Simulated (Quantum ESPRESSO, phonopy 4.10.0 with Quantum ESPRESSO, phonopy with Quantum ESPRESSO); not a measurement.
## WS2, 3 layers: zone-centre modes from displaced atoms

Is this structure of WS2, 3 layers stable at the zone centre?

Main program and level: Quantum ESPRESSO 7.5; DFT LDA, plane waves, GBRV ultrasoft pseudopotentials (first level).

Most raw output is cut from this account.

## Step 1: Set-up

The cell holds 9 atoms: 3 W and 6 S. Cell: a = 3.155 Å, b = 3.155 Å, c = 30.460 Å, α = 90.0°, β = 90.0°, γ = 120.0°. Vacuum lies along c.

Structure file:

```
W S
1.0
     1.57750   -2.73231    0.00000
     1.57750    2.73231    0.00000
     0.00000    0.00000   30.46000
W S
3 6
Direct
  0.33333 0.66667 0.29777
  0.66667 0.33333 0.50000
  0.33333 0.66667 0.70223
  0.66667 0.33333 0.34931
  0.66667 0.33333 0.24622
  0.33333 0.66667 0.55154
  0.33333 0.66667 0.44846
  0.66667 0.33333 0.75378
  0.66667 0.33333 0.65069
```

## Step 2: Relaxing the cell, Quantum ESPRESSO LDA

A level has its own equilibrium cell, which is sought here; levels that aren't relaxed below take the first one's cell. Plane waves with GBRV ultrasoft potentials: the basis doesn't move with the atoms and converges with the cutoff.

Input file relax.py:

```python
import os
import numpy as np
from ase.io import read, write
from ase.calculators.espresso import Espresso, EspressoProfile
from ase.constraints import FixSymmetry
from ase.optimize import BFGS
from ase.filters import FrechetCellFilter

def calculator(label):
    return Espresso(profile=EspressoProfile(command='mpirun -n 8 pw.x -nk 8', pseudo_dir=os.path.abspath('pseudo')), directory=label,
                    pseudopotentials={'W': 'W.upf', 'S': 'S.upf'}, kpts=(9, 9, 1),
                    input_data=dict(ecutwfc=54.0, ecutrho=324.0, occupations='smearing', smearing='gaussian', degauss=0.002, conv_thr=1e-10,
                                    mixing_beta=0.7, electron_maxstep=200, tprnfor=True, tstress=True))

atoms = read('POSCAR')
atoms.set_constraint(FixSymmetry(atoms, symprec=1e-3))
atoms.calc = calculator('relax')
opt = BFGS(FrechetCellFilter(atoms, mask=[1, 1, 0, 0, 0, 1]), trajectory='relax.traj')
if not opt.run(fmax=0.002, steps=80):
    raise RuntimeError('relaxation not converged')
print('cell', atoms.cell.cellpar().round(4), 'volume per atom', round(atoms.get_volume() / len(atoms), 4))
```

Input file POSCAR:

```
W  S 
 1.0000000000000000
     1.5774999999999999   -2.7323101489399035    0.0000000000000000
     1.5774999999999999    2.7323101489399035    0.0000000000000000
     0.0000000000000000    0.0000000000000000   30.4600000000000009
 W   S  
   3   6
Direct
  0.3333333333333333  0.6666666666666666  0.2977675640183847
  0.6666666666666666  0.3333333333333334  0.4999999999999999
  0.3333333333333333  0.6666666666666666  0.7022324359816152
  0.6666666666666666  0.3333333333333334  0.3493105712409718
  0.6666666666666666  0.3333333333333334  0.2462245567957977
  0.3333333333333333  0.6666666666666666  0.5515430072225870
  0.3333333333333333  0.6666666666666666  0.4484569927774130
  0.6666666666666666  0.3333333333333334  0.7537754432042022
  0.6666666666666666  0.3333333333333334  0.6506894287590281
```

Started as:

```
python relax.py
```

Elapsed: 24 min, on 8 MPI ranks of Arm Neoverse V1, shared host.

The steps of the relaxation:

| step | energy less that of the first step (eV) | largest force (eV/Å) | volume (Å³) |
| --- | --- | --- | --- |
| 1 | 0.0000 | 0.3644 | 262.58 |
| 2 | -0.0120 | 0.2391 | 262.23 |
| 3 | -0.0272 | 0.0885 | 261.06 |
| 4 | -0.0286 | 0.0972 | 260.84 |
| 5 | -0.0388 | 0.0967 | 258.06 |
| 6 | -0.0392 | 0.0426 | 257.88 |
| 7 | -0.0393 | 0.0113 | 257.85 |
| 8 | -0.0393 | 0.0152 | 257.86 |
| 9 | -0.0394 | 0.0542 | 257.88 |
| 10 | -0.0396 | 0.0826 | 257.91 |
| 11 | -0.0403 | 0.1229 | 257.97 |
| 12 | -0.0410 | 0.1253 | 258.03 |
| 13 | -0.0417 | 0.0732 | 258.06 |
| 14 | -0.0420 | 0.0363 | 258.04 |
| 15 | -0.0421 | 0.0167 | 258.02 |
| 16 | -0.0421 | 0.0101 | 258.02 |
| 17 | -0.0421 | 0.0032 | 258.03 |
| 18 | -0.0421 | 0.0002 | 258.03 |

| cell as run | before | after | change |
| --- | --- | --- | --- |
| a (Å) | 3.155 | 3.128 | -0.9 % |
| b (Å) | 3.155 | 3.128 | -0.9 % |

The atoms that moved most (Å, along periodic axes as changes of fractional coordinates times the final cell, across vacuum about the mean position):

| atom | dx | dy | dz | length |
| --- | --- | --- | --- | --- |
| S5 | 0.000 | 0.000 | 0.095 | 0.095 |
| S8 | 0.000 | 0.000 | -0.095 | 0.095 |
| W1 | 0.000 | 0.000 | 0.087 | 0.087 |
| W3 | 0.000 | 0.000 | -0.087 | 0.087 |
| S4 | 0.000 | 0.000 | 0.082 | 0.082 |
| S9 | 0.000 | 0.000 | -0.082 | 0.082 |
| S7 | 0.000 | 0.000 | 0.006 | 0.006 |
| S6 | 0.000 | 0.000 | -0.006 | 0.006 |

The relaxed structure:

```xyz
9
Lattice="1.5638 -2.7085 0.0000 1.5638 2.7085 0.0000 0.0000 0.0000 30.4600" Properties=species:S:1:pos:R:3
W     1.5638    0.9028    9.1574
W     1.5638   -0.9028   15.2300
W     1.5638    0.9028   21.3026
S     1.5638   -0.9028   10.7220
S     1.5638   -0.9028    7.5955
S     1.5638    0.9028   16.7943
S     1.5638    0.9028   13.6657
S     1.5638   -0.9028   22.8645
S     1.5638   -0.9028   19.7380
```

Worked out from the results:

* area per atom: 0.941 Å²

The cutoff is raised for this step, since the stress converges more slowly than the forces and a low one would shrink the cell.

## Step 3: Displaced cells, Quantum ESPRESSO LDA (own cell)

At the zone centre all cells move alike, so single atoms of the unit cell are moved, by 0.02 Å along the few directions that symmetry leaves unlike.

Input file forces.py:

```python
import os
import numpy as np
from ase.io import read, write
from ase.calculators.espresso import Espresso, EspressoProfile
from glob import glob

def calculator(label):
    return Espresso(profile=EspressoProfile(command='mpirun -n 8 pw.x -nk 8', pseudo_dir=os.path.abspath('pseudo')), directory=label,
                    pseudopotentials={'W': 'W.upf', 'S': 'S.upf'}, kpts=(9, 9, 1),
                    input_data=dict(ecutwfc=40.0, ecutrho=240.0, occupations='smearing', smearing='gaussian', degauss=0.002, conv_thr=1e-10,
                                    mixing_beta=0.7, electron_maxstep=200, tprnfor=True, tstress=False))

forces = []
for name in sorted(glob('POSCAR-*')):
    atoms = read(name, format='vasp')
    atoms.calc = calculator(name.replace('POSCAR', 'disp'))
    forces.append(atoms.get_forces())
    print(name, 'energy', round(atoms.get_potential_energy(), 6), 'eV  largest force', round(float(abs(forces[-1]).max()), 5), 'eV/A', flush=True)
np.save('forces.npy', np.array(forces))
```

Input file POSCAR:

```
W  S 
 1.0000000000000000
     1.5637723860645194   -2.7085332241369606    0.0000000000000000
     1.5637723860645194    2.7085332241369606    0.0000000000000000
     0.0000000000000000    0.0000000000000000   30.4600000000000009
 W   S  
   3   6
Direct
  0.3333333333333334  0.6666666666666667  0.3006377000000000
  0.6666666666666667  0.3333333333333334  0.4999999999999999
  0.3333333333333334  0.6666666666666667  0.6993623000000000
  0.6666666666666667  0.3333333333333334  0.3520026999999999
  0.6666666666666667  0.3333333333333334  0.2493592000000000
  0.3333333333333334  0.6666666666666667  0.5513556999999999
  0.3333333333333334  0.6666666666666667  0.4486442999999999
  0.6666666666666667  0.3333333333333334  0.7506407999999999
  0.6666666666666667  0.3333333333333334  0.6479972999999999
```

Input file displace.py:

```python
import phonopy
from phonopy.interface.calculator import read_crystal_structure, write_supercells_with_displacements

cell, info = read_crystal_structure('POSCAR', interface_mode='vasp')
ph = phonopy.Phonopy(cell, supercell_matrix=[1, 1, 1], primitive_matrix='P')
ph.generate_displacements(distance=0.02, is_diagonal=False)
write_supercells_with_displacements('vasp', ph.supercell, ph.supercells_with_displacements)
ph.save('phonopy_disp.yaml')
print(len(ph.supercells_with_displacements), 'displaced supercells of', len(ph.supercell), 'atoms')
```

Started as:

```
python displace.py
python forces.py
```

It took 17 min on 8 MPI ranks.

The largest force components lie between 0.19 and 0.68 eV/Å. The forces are taken at 40 Ry, well under the cutoff of the relaxation, so they carry a larger basis error.

## Step 4: From forces to phonons, Quantum ESPRESSO LDA (own cell)

Forces over shifts give the constants, symmetry fills in the rest, and the drift of the forces is removed so that the acoustic modes vanish at Γ.

Input file phonons.py:

```python
import numpy as np
import phonopy

ph = phonopy.load('phonopy_disp.yaml', produce_fc=False, is_nac=False)
f = np.load('forces.npy')
ph.forces = f - f.mean(axis=1, keepdims=True)
ph.produce_force_constants()
ph.symmetrize_force_constants()
ph.run_qpoints([[0, 0, 0]])
print('THz', np.round(ph.qpoints.frequencies[0], 3))
ph.set_irreps([0, 0, 0], degeneracy_tolerance=0.05)
ph.show_irreps()
```

Started as:

```
python phonons.py
```

Numbers from this step:

| Property | Result |
| --- | --- |
| highest optical zone-centre mode (no LO-TO term) | 442.1 cm⁻¹ |
| lowest optical zone-centre mode | 14.39 cm⁻¹ |

No LO-TO term; unit eigenvectors of the mass-weighted matrix. The modes at Γ (shares of kinetic energy by element, %):

| mode | frequency (cm⁻¹) | W % | S % |
| --- | --- | --- | --- |
| 1 | 0.0 | 74 | 26 |
| 2 | 0.0 | 74 | 26 |
| 3 | 0.0 | 74 | 26 |
| 4 | 14.4 | 74 | 26 |
| 5 | 14.4 | 74 | 26 |
| 6 | 22.0 | 74 | 26 |
| 7 | 24.8 | 74 | 26 |
| 8 | 24.8 | 74 | 26 |
| 9 | 38.6 | 75 | 25 |
| 10 | 297.9 | 0 | 100 |
| 11 | 297.9 | 0 | 100 |
| 12 | 299.0 | 0 | 100 |
| 13 | 299.0 | 0 | 100 |
| 14 | 299.8 | 0 | 100 |
| 15 | 299.8 | 0 | 100 |
| 16 | 358.1 | 26 | 74 |
| 17 | 358.1 | 26 | 74 |
| 18 | 359.3 | 26 | 74 |
| 19 | 359.3 | 26 | 74 |
| 20 | 359.3 | 26 | 74 |
| 21 | 359.3 | 26 | 74 |
| 22 | 419.5 | 0 | 100 |
| 23 | 420.9 | 0 | 100 |
| 24 | 422.4 | 0 | 100 |
| 25 | 439.9 | 26 | 74 |
| 26 | 441.7 | 26 | 74 |
| 27 | 442.1 | 25 | 75 |

Displacements in mode 4 (14.4 cm⁻¹), the largest set to 1:
```
W1  -0.01 -1.00  0.00
W2   0.00  0.00  0.00
W3   0.01  1.00  0.00
S4  -0.01 -0.99  0.00
S5  -0.01 -1.00  0.00
S6   0.00  0.01  0.00
S7   0.00 -0.01  0.00
S8   0.01  1.00  0.00
S9   0.01  0.99  0.00
```

Displacements in mode 27 (442.1 cm⁻¹), the largest set to 1:
```
W1   0.00  0.00 -0.34
W2   0.00  0.00  0.28
W3   0.00  0.00 -0.34
S4   0.00  0.00  0.99
S5   0.00  0.00  1.00
S6   0.00  0.00 -0.83
S7   0.00  0.00 -0.83
S8   0.00  0.00  1.00
S9   0.00  0.00  0.99
```

The lowest optical mode at Γ lies at 14 cm⁻¹. The 6 lowest optical modes, in which whole layers slide or breathe, lie at 14, 22, 25 and 39 cm⁻¹.

## Step 5: The level's own cell, Quantum ESPRESSO PBEsol

The potential files change with the level, under the same file names as before.

This step: DFT PBEsol, plane waves, GBRV ultrasoft pseudopotentials (Quantum ESPRESSO 7.5).

relax.py is that of step 2.

POSCAR is that of step 3.

Started as:

```
python relax.py
```

Run time: 26 min. Hardware: 8 MPI ranks; 3.5 h of CPU time.

Relaxation path:

| step | energy less that of the first step (eV) | largest force (eV/Å) | volume (Å³) |
| --- | --- | --- | --- |
| 1 | 0.0000 | 0.2691 | 258.03 |
| 2 | -0.0059 | 0.1782 | 258.28 |
| 3 | -0.0137 | 0.0838 | 259.11 |
| 4 | -0.0148 | 0.1024 | 259.34 |
| 5 | -0.0203 | 0.1413 | 260.92 |
| 6 | -0.0220 | 0.0955 | 261.62 |
| 7 | -0.0225 | 0.0373 | 261.80 |
| 8 | -0.0226 | 0.0316 | 261.76 |
| 9 | -0.0228 | 0.0409 | 261.67 |
| 10 | -0.0232 | 0.0615 | 261.53 |
| 11 | -0.0242 | 0.0967 | 261.32 |
| 12 | -0.0263 | 0.1626 | 261.04 |
| 13 | -0.0300 | 0.2048 | 260.80 |
| 14 | -0.0346 | 0.1717 | 260.80 |
| 15 | -0.0376 | 0.0972 | 261.05 |
| 16 | -0.0384 | 0.0712 | 261.23 |
| 17 | -0.0386 | 0.0375 | 261.26 |
| 18 | -0.0386 | 0.0096 | 261.22 |
| 19 | -0.0386 | 0.0030 | 261.19 |
| 20 | -0.0386 | 0.0004 | 261.18 |

| cell as run | before | after | change |
| --- | --- | --- | --- |
| a (Å) | 3.128 | 3.147 | +0.6 % |
| b (Å) | 3.128 | 3.147 | +0.6 % |

The atoms that moved most (Å, along periodic axes as changes of fractional coordinates times the final cell, across vacuum about the mean position):

| atom | dx | dy | dz | length |
| --- | --- | --- | --- | --- |
| S8 | 0.000 | 0.000 | 0.269 | 0.269 |
| S5 | 0.000 | 0.000 | -0.269 | 0.269 |
| W1 | 0.000 | 0.000 | -0.263 | 0.263 |
| W3 | 0.000 | 0.000 | 0.263 | 0.263 |
| S4 | 0.000 | 0.000 | -0.259 | 0.259 |
| S9 | 0.000 | 0.000 | 0.259 | 0.259 |

Final coordinates:

```
CELL_PARAMETERS angstrom
1.57329 -2.72502 0.00000
1.57329 2.72502 0.00000
0.00000 0.00000 30.46000
ATOMIC_POSITIONS crystal
W 0.33333 0.66667 0.29199
W 0.66667 0.33333 0.50000
W 0.33333 0.66667 0.70801
S 0.66667 0.33333 0.34350
S 0.66667 0.33333 0.24051
S 0.33333 0.66667 0.55151
S 0.33333 0.66667 0.44849
S 0.66667 0.33333 0.75949
S 0.66667 0.33333 0.65650
```

Numbers from this step:

| Item | Value |
| --- | --- |
| area per atom | 0.953 Å² |

The cutoff is raised for this step, since the stress converges more slowly than the forces and a low one would shrink the cell.

## Step 6: Displaced cells, Quantum ESPRESSO PBEsol (own cell)

forces.py is that of step 3.

Input file POSCAR:

```
W  S 
 1.0000000000000000
     1.5732931045040410   -2.7250235921987711    0.0000000000000000
     1.5732931045040410    2.7250235921987711    0.0000000000000000
     0.0000000000000000    0.0000000000000000   30.4600000000000009
 W   S  
   3   6
Direct
  0.3333333333333334  0.6666666666666667  0.2919885000000000
  0.6666666666666667  0.3333333333333334  0.4999999999999999
  0.3333333333333334  0.6666666666666667  0.7080114999999999
  0.6666666666666667  0.3333333333333334  0.3435020000000000
  0.6666666666666667  0.3333333333333334  0.2405141000000000
  0.3333333333333334  0.6666666666666667  0.5515078000000000
  0.3333333333333334  0.6666666666666667  0.4484922000000000
  0.6666666666666667  0.3333333333333334  0.7594859000000000
  0.6666666666666667  0.3333333333333334  0.6564979999999999
```

displace.py is that of step 3.

Started as:

```
python displace.py
python forces.py
```

Run time: 16 min. Hardware: 8 MPI ranks.

The largest force components lie between 0.19 and 0.67 eV/Å. The forces are taken at 40 Ry, well under the cutoff of the relaxation, so they carry a larger basis error.

## Step 7: From forces to phonons, Quantum ESPRESSO PBEsol (own cell)

phonons.py is that of step 4.

Started as:

```
python phonons.py
```

Numbers from this step:

```
highest optical zone-centre mode (no LO-TO term) : 437.4 cm⁻¹
lowest optical zone-centre mode                  : 9.14 cm⁻¹
```

No LO-TO term; unit eigenvectors of the mass-weighted matrix. Modes at Γ, with each element's share of the kinetic energy:

| mode | frequency (cm⁻¹) | W % | S % |
| --- | --- | --- | --- |
| 1 | 0.0 | 74 | 26 |
| 2 | 0.0 | 74 | 26 |
| 3 | 0.0 | 74 | 26 |
| 4 | 9.1 | 74 | 26 |
| 5 | 9.1 | 74 | 26 |
| 6 | 13.3 | 74 | 26 |
| 7 | 17.0 | 74 | 26 |
| 8 | 17.0 | 74 | 26 |
| 9 | 23.3 | 74 | 26 |
| 10 | 294.6 | 0 | 100 |
| 11 | 294.6 | 0 | 100 |
| 12 | 295.2 | 0 | 100 |
| 13 | 295.2 | 0 | 100 |
| 14 | 295.5 | 0 | 100 |
| 15 | 295.5 | 0 | 100 |
| 16 | 354.3 | 26 | 74 |
| 17 | 354.3 | 26 | 74 |
| 18 | 355.0 | 26 | 74 |
| 19 | 355.0 | 26 | 74 |
| 20 | 355.0 | 26 | 74 |
| 21 | 355.0 | 26 | 74 |
| 22 | 415.5 | 0 | 100 |
| 23 | 416.1 | 0 | 100 |
| 24 | 416.4 | 0 | 100 |
| 25 | 436.3 | 26 | 74 |
| 26 | 437.4 | 26 | 74 |
| 27 | 437.4 | 26 | 74 |

The highest optical mode goes from 442 cm⁻¹ in the first level to 437 cm⁻¹, in a cell 1.2 % larger, which alone would push it that way. The 6 lowest optical modes, in which whole layers slide or breathe, lie at 9, 13, 17 and 23 cm⁻¹.

## Step 8: The two compared: Quantum ESPRESSO LDA GBRV ultrasoft 40 (own cell) and Quantum ESPRESSO PBEsol GBRV ultrasoft 40 (own cell)

Modes are matched by rank at each shared wavevector, so modes of unlike symmetry can be paired where their order differs.

Numbers from this step:

- root-mean-square difference: 5.8 cm⁻¹
- largest difference: 15.24 cm⁻¹

The 12 of 24 modes that differ most. Frequencies side by side:

| q (reciprocal lattice) | mode | Quantum ESPRESSO LDA GBRV ultrasoft 40 (own cell) (cm⁻¹) | Quantum ESPRESSO PBEsol GBRV ultrasoft 40 (own cell) (cm⁻¹) |
| --- | --- | --- | --- |
| 0 0 0 | 4 | 14.39 | 9.14 |
| 0 0 0 | 5 | 14.39 | 9.14 |
| 0 0 0 | 6 | 22.02 | 13.34 |
| 0 0 0 | 7 | 24.84 | 16.96 |
| 0 0 0 | 8 | 24.84 | 16.96 |
| 0 0 0 | 9 | 38.56 | 23.32 |
| 0 0 0 | 18 | 359.3 | 355 |
| 0 0 0 | 19 | 359.3 | 355 |
| 0 0 0 | 20 | 359.3 | 355 |
| 0 0 0 | 23 | 420.9 | 416.1 |
| 0 0 0 | 24 | 422.4 | 416.4 |
| 0 0 0 | 27 | 442.1 | 437.4 |

The largest difference on the solved modes is 15.2 cm⁻¹, 3.4 % of the first level's highest frequency, between 39 and 23 cm⁻¹ as paired by rank.

## Step 9: The ladder

Results and cost are set side by side.

Optical modes at the zone centre, no LO-TO term; the CPU times of displaced-cell rows hold their relaxation where they had one. Levels:

| level | volume (Å³/atom) | highest (cm⁻¹) | median (cm⁻¹) | lowest optical (cm⁻¹) | imaginary modes | CPU time (s) |
| --- | --- | --- | --- | --- | --- | --- |
| Quantum ESPRESSO LDA GBRV ultrasoft 40 (own cell) | 28.67 | 442.1 | 328.9 | 14.4 | 0 | 19848 |
| Quantum ESPRESSO PBEsol GBRV ultrasoft 40 (own cell) | 29.02 | 437.4 | 324.9 | 9.1 | 0 | 20540 |

The highest mode spans 437.4 to 442.1 cm⁻¹ over the rows.

## Step 10: Results

```yaml
space_group_after_relaxation: P-6m2
highest_and_lowest_optical_mode_quantum_espresso_lda_gbrv_ultrasoft_40_own_cell: 442 and 14 cm⁻¹
highest_and_lowest_optical_mode_quantum_espresso_pbesol_gbrv_ultrasoft_40_own_cell: 437 and 9 cm⁻¹
highest_optical_zone_centre_mode_no_lo_to_term_first_level: 442.1 cm⁻¹
```

What this shows: With Quantum ESPRESSO LDA the optical modes of WS2 at the zone centre run from 14 to 442 cm⁻¹, so it is stable at Γ. Each in its own relaxed cell, Quantum ESPRESSO PBEsol GBRV ultrasoft 40 misses Quantum ESPRESSO LDA GBRV ultrasoft 40 by 1.3 % of its highest frequency (root mean square). The rigid-layer modes lie at 14, 22, 25 and 39 cm⁻¹ with LDA; 9, 13, 17 and 23 cm⁻¹ with PBEsol. Where modes are paired by rank, a crossing of modes can hide larger changes than these shares show. No row of the table has an imaginary mode at the zone centre; other wavevectors were not solved. These are harmonic frequencies at zero temperature: anharmonic shifts and linewidths and thermal expansion are left out. Spin-orbit coupling is left out, which can matter for the heavy elements here. The sheet is repeated along c with vacuum between and no cut of the Coulomb interaction. The slab follows the bulk's usual stacking. Volumes include the vacuum, so their changes are changes of area. Without a dispersion term the binding between layers is left to the functional's own error: LDA binds by chance, gradient-corrected functionals hardly bind.

[Host names and launcher messages were left out of these logs when they were recorded.]

[Logs are printed without paths, hosts, clocks, repeated set-up lines and the standing remarks that a program may print on its own settings, such as how far it seeks lower states.]

[Hosts, paths, dates, database ids (printed as entryN), source tags and the programs' standing remarks are cut or masked in the printed files.]
